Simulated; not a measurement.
## Mg15Pt (Pt on 6 % of the Mg sites, one arrangement): core-level shifts

Aim: core-level shifts of both metals in Mg15Pt (Pt on 6 % of the Mg sites, one arrangement), site by site. Spin–orbit coupling is left out of the bands throughout.

Main program and level: unnamed code; DFT, r2SCAN, plane-wave PAW, default files, scalar-relativistic.

### 1. The starting structure

It takes space group Fmm2 (No. 42, orthorhombic). Conventional cell: a = 10.314 Å, b = 12.679 Å, c = 10.980 Å, α = 90.00°, β = 90.00°, γ = 90.00°. Nearest to Mg lie 11 Mg at 3.16 to 3.17 Å and 1 Pt at 3.17 Å. Mg has 11 Mg at 3.16 to 3.17 Å and 1 Pt at 3.17 Å nearest. Mg has 12 Mg at 3.16 to 3.17 Å nearest. Nearest to Pt lie 12 Mg at 3.16 to 3.17 Å. Nearest to Mg lie 1 Pt at 3.16 Å and 11 Mg at 3.16 to 3.17 Å. It derives from Mg. How the cell was made: random alloy; site: Mg; solute: Pt; fraction 0.0625; sites picked by the rule 'random', which a small cell need not show; lattice typed at the start. Farther neighbours are not listed.

### 2. Relaxation

Atoms near a foreign or missing neighbour move off the ideal sites, so they are relaxed first.

Input file input.yaml:

```yaml
crystal:
  lattice:
    - [-4.7545665629, 2.745050285, 5.156990692]
    - [-4.7545665629, 2.745050285, -5.156990692]
    - [-3.1697110419, -5.4901005699, 5.156990692]
  atoms:
    - { symbol: Mg, position: [0.875, 0.625, 0.75] }
    - { symbol: Mg, position: [0.375, 0.125, 0.75] }
    - { symbol: Mg, position: [0.25, 0.75, 0.5] }
    - { symbol: Mg, position: [0.75, 0.25, 0.5] }
    - { symbol: Mg, position: [0.625, 0.875, 0.25] }
    - { symbol: Pt, position: [0.125, 0.375, 0.25] }
    - { symbol: Mg, position: [0.5, 0.5, 0.0] }
    - { symbol: Mg, position: [0.0, 0.0, 0.0] }
    - { symbol: Mg, position: [0.3333333333, 0.3333333333, 0.5] }
    - { symbol: Mg, position: [0.8333333333, 0.8333333333, 0.5] }
    - { symbol: Mg, position: [0.7083333333, 0.4583333333, 0.25] }
    - { symbol: Mg, position: [0.2083333333, 0.9583333333, 0.25] }
    - { symbol: Mg, position: [0.0833333333, 0.5833333333, 0.0] }
    - { symbol: Mg, position: [0.5833333333, 0.0833333333, 0.0] }
    - { symbol: Mg, position: [0.9583333333, 0.2083333333, 0.75] }
    - { symbol: Mg, position: [0.4583333333, 0.7083333333, 0.75] }
kpoints:
  mp_grid: { grid: [4, 4, 4] }
scf:
  occupations: { method: fermi_dirac, width: 0.08 }
  n_extra_bands: 16
hamiltonian:
  xc: r2scan
  pseudopotentials: { kind: paw }
output:
  forces: true
relax:
  f_tol: 0.04
  max_steps: 35
```

On the command line:

```console
dft run input.yaml --threads 4 --pin off --max-ram 14336MiB --backend cpu --events-out ev --progress --plain --runs-dir out
```

Numbers of over 12 decimals in the logs are rounded to 6 here.

The log of the run:

```text
scf.n_extra_bands = 16 over 84 filled bands (N_el = 168.0): the run solves 100 bands
Engine: dft, aarch64-unknown-linux-gnu
Pseudopotentials: kind: paw
Pseudopotential: Mg, paw, valence charge 10, recommended cutoff 500 eV (meta_gga), Mg.paw
Pseudopotential: Pt, paw, valence charge 18, recommended cutoff 500 eV (meta_gga), Pt.paw
Functional definition: r2SCAN
  parameter k0 = 0.174
  parameter k1 = 0.065
  parameter a1 = 4.9479
  exchange = r2scan_x(k0 = k0, k1 = k1, a1 = a1)
  correlation = r2scan_c
Crystal: 16 atoms, lattice volume = 358.968 Å³
Basis set: ecut = 500 eV, 9085 PW (Γ), exchange–correlation on 240×240×240 points (64 copies of the dense FFT grid, shifted against one another)
Bands: 100, of which v1, the nominal top of the filled ones, is band 84 counted from 1 (83 counted from 0)
Symmetry: 4 space group operations
Space group: Fmm2 (ITA 42), of the structure as read, at distance tolerance 7.1e-5 Å
k-points: 18 of 64 (time reversal used)
Non-local potential: Mg, projectors of the file, l = 0: 3, l = 1: 2, l = 2: 1
Non-local potential: Pt, projectors of the file, l = 0: 3, l = 1: 2, l = 2: 2, l = 3: 1
PAW form: soft (Blöchl's): semilocal exchange-correlation on the pseudo side does not see the compensation charge
PAW frozen core: Mg, regenerated for the run's functional (the file was generated under x = pbe(κ = 0.804, μ = 0.219515), c = pbe(β = 0.066725))
PAW frozen core: Pt, regenerated for the run's functional (the file was generated under x = pbe(κ = 0.804, μ = 0.219515), c = pbe(β = 0.066725))
PAW one-centre angular grid: Mg, 302 points (default); XC on 224 Gauss nodes
PAW one-centre angular grid: Pt, 590 points (default); XC on 160 Gauss nodes
Initial density: superposition of atomic densities (neutral atoms: chi_scale 0, normalization atom), corrected by the library's trained network
Initial wavefunctions: pseudopotential atomic-orbital guess
Functional: x = r2scan, c = r2scan; τ floored in thin density (d = 2e-4 eV/Å³)
SCF iter   1: F=—  HF=-41434.070745 eV  |F-HF|=—  |Δ(HF+E_count)|=         —  Δρ=7.87e-3  dr2=1.49e-1  dr2_τ=9.26e-3  ethr=1.77e-3  ⟨swp⟩=8.1  Hψ=7046  notcnv=0  defer=31
preconditioner: auto → Kerker (q_TF=auto, 2.404 Å⁻¹)  [metal: Δε(μ)=0.022 eV  Ē_g=5.298 eV  σ=0.080 eV  W_gap=0.07  n_scr=78 (ndim 8)  ℏωp=12.4 eV  f_vac=0.000  D(μ)=5.15/eV (n_scr^D=22)]
SCF iter   2: F=—  HF=-41434.127505 eV  |F-HF|=—  |Δ(HF+E_count)|=   5.68e-2  Δρ=3.27e-3  dr2=2.19e-2  dr2_τ=3.88e-3  ethr=8.89e-5  ⟨swp⟩=2.0  Hψ=3474  notcnv=0  defer=54
SCF iter   3: F=—  HF=-41434.131739 eV  |F-HF|=—  |Δ(HF+E_count)|=   4.23e-3  Δρ=1.19e-3  dr2=7.92e-3  dr2_τ=7.20e-4  ethr=1.30e-5  ⟨swp⟩=2.0  Hψ=2960  notcnv=0  defer=54
SCF iter   4: F=—  HF=-41434.132590 eV  |F-HF|=—  |Δ(HF+E_count)|=   8.50e-4  Δρ=5.81e-4  dr2=1.68e-3  dr2_τ=7.48e-5  ethr=4.72e-6  ⟨swp⟩=2.0  Hψ=1937  notcnv=0  defer=54
SCF iter   5: F=—  HF=-41434.132617 eV  |F-HF|=—  |Δ(HF+E_count)|=   2.72e-5  Δρ=1.06e-4  dr2=6.24e-5  dr2_τ=3.17e-6  ethr=9.99e-7  ⟨swp⟩=2.0  Hψ=2966  notcnv=0  defer=54
SCF iter   6: F=-41434.132607 eV  HF=-41434.132606 eV  |F-HF|=8.65e-7  |Δ(HF+E_count)|=   1.06e-5  Δρ=1.77e-5  dr2=1.08e-6  dr2_τ=4.88e-8  ethr=2.38e-8  ⟨swp⟩=4.0  Hψ=5283  notcnv=0
SCF 1 converged in 6 iterations: F = -41434.132607 eV  dr2 = 1.08e-6
  greatest PAW one-centre occupation: 1.000 electrons in one spin orbital (limit 2), on the Pt atom at site 5 (counted from 0), in its partial waves of l = 0
relax step   1: F+E_penalty+E_count = -41434.13260733 eV  Δ(F+E_penalty+E_count) = +0.000e0 eV  max|allowed force component| = 5.260e-1 eV/Å  Δτ_max = 0.0000 Å  (6 SCF iters, dr2 threshold 4.00e-5 eV, accepted)
Initial density: handed on by an earlier stage of this run
Initial wavefunctions: those handed on with the density
iter 1 solved again at ethr=1.11e-4 eV; its pass at ethr=3.10e-3 eV (dr2=1.86e-1 eV) is discarded
SCF iter   1: F=—  HF=-41432.659349 eV  |F-HF|=—  |Δ(HF+E_count)|=         —  Δρ=5.60e-3  dr2=1.88e-1  dr2_τ=1.07e0  ethr=1.11e-4  ⟨swp⟩=1.1  Hψ=6934  notcnv=0  defer=33
preconditioner: auto → Kerker (q_TF=auto, 2.404 Å⁻¹)  [metal: Δε(μ)=0.021 eV  Ē_g=5.417 eV  σ=0.080 eV  W_gap=0.06  n_scr=78 (ndim 8)  ℏωp=12.4 eV  f_vac=0.000  D(μ)=5.23/eV (n_scr^D=22)]
SCF iter   2: F=—  HF=-41434.570473 eV  |F-HF|=—  |Δ(HF+E_count)|=    1.91e0  Δρ=3.75e-3  dr2=1.05e-1  dr2_τ=1.37e-3  ethr=1.11e-4  ⟨swp⟩=2.5  Hψ=3517  notcnv=0  defer=33
SCF iter   3: F=—  HF=-41434.557618 eV  |F-HF|=—  |Δ(HF+E_count)|=   1.29e-2  Δρ=1.22e-3  dr2=7.92e-3  dr2_τ=1.40e-3  ethr=6.28e-5  ⟨swp⟩=2.0  Hψ=2207  notcnv=0  defer=33
SCF iter   4: F=—  HF=-41434.557485 eV  |F-HF|=—  |Δ(HF+E_count)|=   1.32e-4  Δρ=7.71e-4  dr2=1.54e-3  dr2_τ=8.76e-5  ethr=4.72e-6  ⟨swp⟩=2.0  Hψ=3030  notcnv=0  defer=46
SCF iter   5: F=—  HF=-41434.557500 eV  |F-HF|=—  |Δ(HF+E_count)|=   1.44e-5  Δρ=3.13e-4  dr2=5.65e-4  dr2_τ=1.08e-4  ethr=9.17e-7  ⟨swp⟩=2.1  Hψ=2204  notcnv=0  defer=46
SCF iter   6: F=—  HF=-41434.557408 eV  |F-HF|=—  |Δ(HF+E_count)|=   9.18e-5  Δρ=7.06e-5  dr2=3.61e-5  dr2_τ=2.46e-6  ethr=3.36e-7  ⟨swp⟩=2.0  Hψ=2972  notcnv=0  defer=46
SCF iter   7: F=-41434.557412 eV  HF=-41434.557413 eV  |F-HF|=2.91e-7  |Δ(HF+E_count)|=   4.61e-6  Δρ=2.75e-5  dr2=4.26e-6  dr2_τ=1.06e-7  ethr=1.03e-8  ⟨swp⟩=4.0  Hψ=5211  notcnv=0
SCF 2 converged in 7 iterations: F = -41434.557412 eV  dr2 = 4.26e-6
relax step   2: F+E_penalty+E_count = -41434.55741227 eV  Δ(F+E_penalty+E_count) = -4.248e-1 eV  max|allowed force component| = 9.040e-2 eV/Å  Δτ_max = 0.1852 Å  (7 SCF iters, dr2 threshold 1.73e-5 eV, accepted)
SCF iter   1: F=—  HF=-41434.529388 eV  |F-HF|=—  |Δ(HF+E_count)|=         —  Δρ=8.47e-4  dr2=3.91e-3  dr2_τ=3.69e-2  ethr=1.63e-5  ⟨swp⟩=4.7  Hψ=4529  notcnv=0  defer=44
preconditioner: auto → Kerker (q_TF=auto, 2.404 Å⁻¹)  [metal: Δε(μ)=0.044 eV  Ē_g=5.372 eV  σ=0.080 eV  W_gap=0.14  n_scr=78 (ndim 8)  ℏωp=12.4 eV  f_vac=0.000  D(μ)=5.25/eV (n_scr^D=22)]
SCF iter   2: F=—  HF=-41434.565684 eV  |F-HF|=—  |Δ(HF+E_count)|=   3.63e-2  Δρ=5.69e-4  dr2=1.84e-3  dr2_τ=4.33e-5  ethr=2.33e-6  ⟨swp⟩=2.0  Hψ=3664  notcnv=0  defer=44
SCF iter   3: F=—  HF=-41434.565480 eV  |F-HF|=—  |Δ(HF+E_count)|=   2.04e-4  Δρ=2.17e-4  dr2=2.53e-4  dr2_τ=6.12e-5  ethr=1.09e-6  ⟨swp⟩=2.0  Hψ=2988  notcnv=0  defer=44
SCF iter   4: F=—  HF=-41434.565454 eV  |F-HF|=—  |Δ(HF+E_count)|=   2.66e-5  Δρ=9.11e-5  dr2=6.17e-5  dr2_τ=4.14e-6  ethr=1.51e-7  ⟨swp⟩=2.0  Hψ=2979  notcnv=0  defer=44
SCF iter   5: F=—  HF=-41434.565650 eV  |F-HF|=—  |Δ(HF+E_count)|=   1.96e-4  Δρ=4.60e-5  dr2=1.90e-5  dr2_τ=5.11e-7  ethr=3.67e-8  ⟨swp⟩=2.0  Hψ=1922  notcnv=0  defer=44
SCF iter   6: F=—  HF=-41434.565645 eV  |F-HF|=—  |Δ(HF+E_count)|=   4.32e-6  Δρ=7.96e-6  dr2=2.79e-7  dr2_τ=2.15e-8  ethr=1.13e-8  ⟨swp⟩=2.0  Hψ=2123  notcnv=0  defer=44
SCF iter   7: F=-41434.565646 eV  HF=-41434.565646 eV  |F-HF|=1.90e-8  |Δ(HF+E_count)|=   7.57e-8  Δρ=3.29e-6  dr2=5.76e-8  dr2_τ=1.25e-9  ethr=5.95e-11  ⟨swp⟩=4.0  Hψ=5294  notcnv=0
SCF 3 converged in 7 iterations: F = -41434.565646 eV  dr2 = 5.76e-8
relax step   3: F+E_penalty+E_count = -41434.56564550 eV  Δ(F+E_penalty+E_count) = -8.233e-3 eV  max|allowed force component| = 3.257e-2 eV/Å  Δτ_max = 0.0214 Å  (7 SCF iters, accepted)
[...]
relax step   4: F+E_penalty+E_count = -41434.56781835 eV  Δ(F+E_penalty+E_count) = -2.173e-3 eV  max|allowed force component| = 1.964e-2 eV/Å  Δτ_max = 0.0194 Å  (7 SCF iters, accepted)
SCF iter   1: F=—  HF=-41434.382864 eV  |F-HF|=—  |Δ(HF+E_count)|=         —  Δρ=2.07e-3  dr2=1.78e-2  dr2_τ=3.53e-1  ethr=3.00e-5  ⟨swp⟩=5.7  Hψ=4992  notcnv=0  defer=35
preconditioner: auto → Kerker (q_TF=auto, 2.404 Å⁻¹)  [metal: Δε(μ)=0.036 eV  Ē_g=5.371 eV  σ=0.080 eV  W_gap=0.11  n_scr=78 (ndim 8)  ℏωp=12.4 eV  f_vac=0.000  D(μ)=5.31/eV (n_scr^D=22)]
SCF iter   2: F=—  HF=-41434.571615 eV  |F-HF|=—  |Δ(HF+E_count)|=   1.89e-1  Δρ=1.42e-3  dr2=9.86e-3  dr2_τ=3.75e-4  ethr=1.06e-5  ⟨swp⟩=2.0  Hψ=3821  notcnv=0  defer=45
SCF iter   3: F=—  HF=-41434.570104 eV  |F-HF|=—  |Δ(HF+E_count)|=   1.51e-3  Δρ=3.36e-4  dr2=6.89e-4  dr2_τ=2.36e-4  ethr=5.87e-6  ⟨swp⟩=2.0  Hψ=2979  notcnv=0  defer=45
SCF iter   4: F=—  HF=-41434.570204 eV  |F-HF|=—  |Δ(HF+E_count)|=   1.00e-4  Δρ=1.64e-4  dr2=1.76e-4  dr2_τ=3.07e-5  ethr=4.10e-7  ⟨swp⟩=2.0  Hψ=2985  notcnv=0  defer=45
SCF iter   5: F=—  HF=-41434.570185 eV  |F-HF|=—  |Δ(HF+E_count)|=   1.94e-5  Δρ=6.09e-5  dr2=3.36e-5  dr2_τ=1.71e-6  ethr=1.05e-7  ⟨swp⟩=2.2  Hψ=2970  notcnv=0  defer=45
SCF iter   6: F=—  HF=-41434.570383 eV  |F-HF|=—  |Δ(HF+E_count)|=   1.99e-4  Δρ=1.97e-5  dr2=3.80e-6  dr2_τ=9.28e-8  ethr=2.00e-8  ⟨swp⟩=2.0  Hψ=2083  notcnv=0  defer=45
SCF iter   7: F=—  HF=-41434.570383 eV  |F-HF|=—  |Δ(HF+E_count)|=   3.62e-7  Δρ=3.86e-6  dr2=1.07e-7  dr2_τ=4.03e-9  ethr=2.26e-9  ⟨swp⟩=2.0  Hψ=2075  notcnv=0  defer=45
SCF iter   8: F=-41434.570383 eV  HF=-41434.570383 eV  |F-HF|=1.64e-9  |Δ(HF+E_count)|=   1.80e-8  Δρ=1.02e-6  dr2=5.03e-9  dr2_τ=8.07e-11  ethr=5.95e-11  ⟨swp⟩=4.0  Hψ=5284  notcnv=0
SCF 5 converged in 8 iterations: F = -41434.570383 eV  dr2 = 5.03e-9
relax step   5: F+E_penalty+E_count = -41434.57038305 eV  Δ(F+E_penalty+E_count) = -2.565e-3 eV  max|allowed force component| = 1.391e-2 eV/Å  Δτ_max = 0.0423 Å  (8 SCF iters, accepted)
iter 1 solved again at ethr=3.08e-12 eV; its pass at ethr=3.10e-3 eV (dr2=5.17e-9 eV) is discarded
SCF iter   1: F=—  HF=-41434.570383 eV  |F-HF|=—  |Δ(HF+E_count)|=         —  Δρ=1.02e-6  dr2=5.03e-9  dr2_τ=8.07e-11  ethr=3.08e-12  ⟨swp⟩=1.7  Hψ=5568  notcnv=0  defer=35
preconditioner: auto → Kerker (q_TF=auto, 2.404 Å⁻¹)  [metal: Δε(μ)=0.036 eV  Ē_g=5.376 eV  σ=0.080 eV  W_gap=0.11  n_scr=78 (ndim 8)  ℏωp=12.4 eV  f_vac=0.000  D(μ)=5.30/eV (n_scr^D=22)]
SCF iter   2: F=-41434.570383 eV  HF=-41434.570383 eV  |F-HF|=5.46e-10  |Δ(HF+E_count)|=  4.07e-10  Δρ=6.67e-7  dr2=2.31e-9  dr2_τ=5.80e-11  ethr=3.00e-12  ⟨swp⟩=2.6  Hψ=3418  notcnv=0
SCF 6 converged in 2 iterations: F = -41434.570383 eV  dr2 = 2.31e-9
SCF converged after 2 iterations
Free energy (F): -41434.570383 eV
Harris-Foulkes:  -41434.570383 eV  (|F-HF|=5.46e-10)
Internal energy: -41434.455398 eV  (E = F + TS)
E sigma→0 (E₀):  -41434.512891 eV
Entropy (-TS):   -0.114985 eV (-7.187 meV/atom)
Fermi energy:    6.286609 eV
--- Per-component energies (eV) ---
  E_band       = -5915.521874
  E_kinetic    = 1749.388173
  E_local      = -27013.319077  (includes V_loc(G=0)·N_el)
  E_nonlocal   = 1638.584821
  E_hartree    = 9755.686474
  E_xc         = -645.087250
  E_vxc        = -912.727679  (∫ρ·V_xc dr)
  E_paw        = -13924.064455  (= ΣΔE_a)
  E_vpaw       = -949.122768  (= ΣTr[D̂ρ^β])
  E_aug_tail   = 0.000128  (compensation charges beyond the density's cutoff)
  E_vtau       = 60.302002  (kinetic-family band-sum trace: ∫τ·v_τ [+ j·A + Jᵃ·Aᵃ] dr)
  E_ewald      = -12995.019595
  E_core_change = -0.624617  (= ΣΔE_core)
  E_smearing   = -0.114985  (= −TS)
  E_closure    = 0.000000  (closes the sum)
  Σ components = -41434.570383   (vs F -41434.570383, Δ=0.00e0)
--- Forces (eV/Å), atoms counted from 1 ---
  atom   1  Mg     0.00551879     0.00331352     0.00000000
  atom   2  Mg    -0.00011020    -0.00643617    -0.00000000
  atom   3  Mg     0.01210593    -0.00232918    -0.00000000
  atom   4  Mg     0.00014289    -0.00757017    -0.00000000
  atom   5  Mg    -0.00781444     0.00451167    -0.00000000
  atom   6  Pt    -0.00682848     0.00394242    -0.00000000
  atom   7  Mg     0.00807009    -0.00931946     0.00000000
  atom   8  Mg     0.00662740     0.00366133    -0.00000000
  atom   9  Mg     0.00217041    -0.00379620    -0.00610073
  atom  10  Mg     0.00217041    -0.00379620     0.00610073
  atom  11  Mg    -0.00147109     0.00084933     0.00569626
  atom  12  Mg    -0.00147109     0.00084933    -0.00569626
  atom  13  Mg     0.00437280     0.00001847     0.00610073
  atom  14  Mg     0.00437280     0.00001847    -0.00610073
  atom  15  Mg    -0.01390281     0.00802679    -0.00000000
  atom  16  Mg    -0.01390281     0.00802679     0.00000000
  max |Σ_I F_I| component: 5.06e-5 eV/Å
--- Relaxed structure (5 steps of the walk, 5 accepted, 0 SCFs on fresh bases) ---
  F+E_penalty+E_count = -41434.57038305 eV   max|allowed force component| = 1.391e-2 eV/Å
  atoms:
    - { symbol: Mg, position: [0.884195, 0.609843, 0.725647] }
    - { symbol: Mg, position: [0.359843, 0.134195, 0.774353] }
    - { symbol: Mg, position: [0.251071, 0.735118, 0.484047] }
    - { symbol: Mg, position: [0.753430, 0.251890, 0.498460] }
    - { symbol: Mg, position: [0.623236, 0.873236, 0.25] }
    - { symbol: Pt, position: [0.130648, 0.380648, 0.25] }
    - { symbol: Mg, position: [0.485118, 0.501071, 0.015953] }
    - { symbol: Mg, position: [0.00189032, 0.00343037, 0.00154005] }
    - { symbol: Mg, position: [0.329169, 0.336102, 0.490137] }
    - { symbol: Mg, position: [0.845965, 0.819306, 0.490137] }
    - { symbol: Mg, position: [0.738722, 0.452042, 0.250000] }
    - { symbol: Mg, position: [0.202042, 0.988722, 0.250000] }
    - { symbol: Mg, position: [0.086102, 0.579169, 0.00986298] }
    - { symbol: Mg, position: [0.569306, 0.095965, 0.00986298] }
    - { symbol: Mg, position: [0.952965, 0.202965, 0.750000] }
    - { symbol: Mg, position: [0.452965, 0.702965, 0.750000] }
```

It took 1.9 min on 4 threads of Arm Neoverse V1, shared host; peak memory 2 GiB; 7.5 min of CPU time.

Step by step:

| step | energy less that of the first step (eV) | largest force component (eV/Å) |
| --- | --- | --- |
| 1 | 0.0000 | 0.5260 |
| 2 | -0.4248 | 0.0904 |
| 3 | -0.4330 | 0.0326 |
| 4 | -0.4352 | 0.0196 |
| 5 | -0.4378 | 0.0139 |

The run keeps the 4 symmetry operations that it works with, so distortions that break them were not tested.

The atoms that moved most (Å):

| atom | dx | dy | dz | length |
| --- | --- | --- | --- | --- |
| Mg11 | -0.115 | 0.066 | 0.189 | 0.231 |
| Mg12 | -0.115 | 0.066 | -0.189 | 0.231 |
| Mg2 | -0.049 | -0.150 | 0.000 | 0.158 |
| Mg1 | 0.106 | 0.117 | 0.000 | 0.158 |
| Mg3 | 0.116 | 0.050 | 0.000 | 0.126 |
| Mg7 | 0.015 | -0.125 | 0.000 | 0.126 |
| Mg9 | 0.038 | 0.050 | -0.087 | 0.107 |
| Mg10 | 0.038 | 0.050 | 0.087 | 0.107 |

The relaxed structure:

```cif
data_structure
_symmetry_space_group_name_H-M 'P 1'
_symmetry_Int_Tables_number 1
_cell_length_a 7.5323
_cell_length_b 7.5323
_cell_length_c 8.1721
_cell_angle_alpha 115.598
_cell_angle_beta 64.402
_cell_angle_gamma 86.416
_cell_volume 358.97
loop_
_atom_site_label
_atom_site_type_symbol
_atom_site_fract_x
_atom_site_fract_y
_atom_site_fract_z
_atom_site_occupancy
Mg1 Mg 0.88420 0.60984 0.72565 1
Mg2 Mg 0.35984 0.13420 0.77435 1
Mg3 Mg 0.25107 0.73512 0.48405 1
Mg4 Mg 0.75343 0.25189 0.49846 1
Mg5 Mg 0.62324 0.87324 0.25000 1
Pt6 Pt 0.13065 0.38065 0.25000 1
Mg7 Mg 0.48512 0.50107 0.01595 1
Mg8 Mg 0.00189 0.00343 0.00154 1
Mg9 Mg 0.32917 0.33610 0.49014 1
Mg10 Mg 0.84596 0.81931 0.49014 1
Mg11 Mg 0.73872 0.45204 0.25000 1
Mg12 Mg 0.20204 0.98872 0.25000 1
Mg13 Mg 0.08610 0.57917 0.00986 1
Mg14 Mg 0.56931 0.09596 0.00986 1
Mg15 Mg 0.95297 0.20297 0.75000 1
Mg16 Mg 0.45297 0.70297 0.75000 1
```

This step gave:

| Item | Value |
| --- | --- |
| free energy | -41434.5704 eV |
| energy at zero smearing | -41434.5129 eV |
| smearing term TS | 0.1150 eV |
| Fermi energy | 6.287 eV |
| symmetry operations | 4 |

The relaxation ends 27 meV an atom lower, with a largest force component of 0.014 eV/Å.

[end of part 1 of 3]

[Logs are printed without paths, hosts, clocks, repeated set-up lines and the standing remarks that a program may print on its own settings, such as how far it seeks lower states.]

[Hosts, paths, dates, database ids (printed as entryN), source tags and the programs' standing remarks are cut or masked in the printed files.]

[Maps of the electrostatic potential energy from the program leave out the sawtooth potential of an applied field or a dipole correction, so their vacuum need not be flat; work functions include it.]
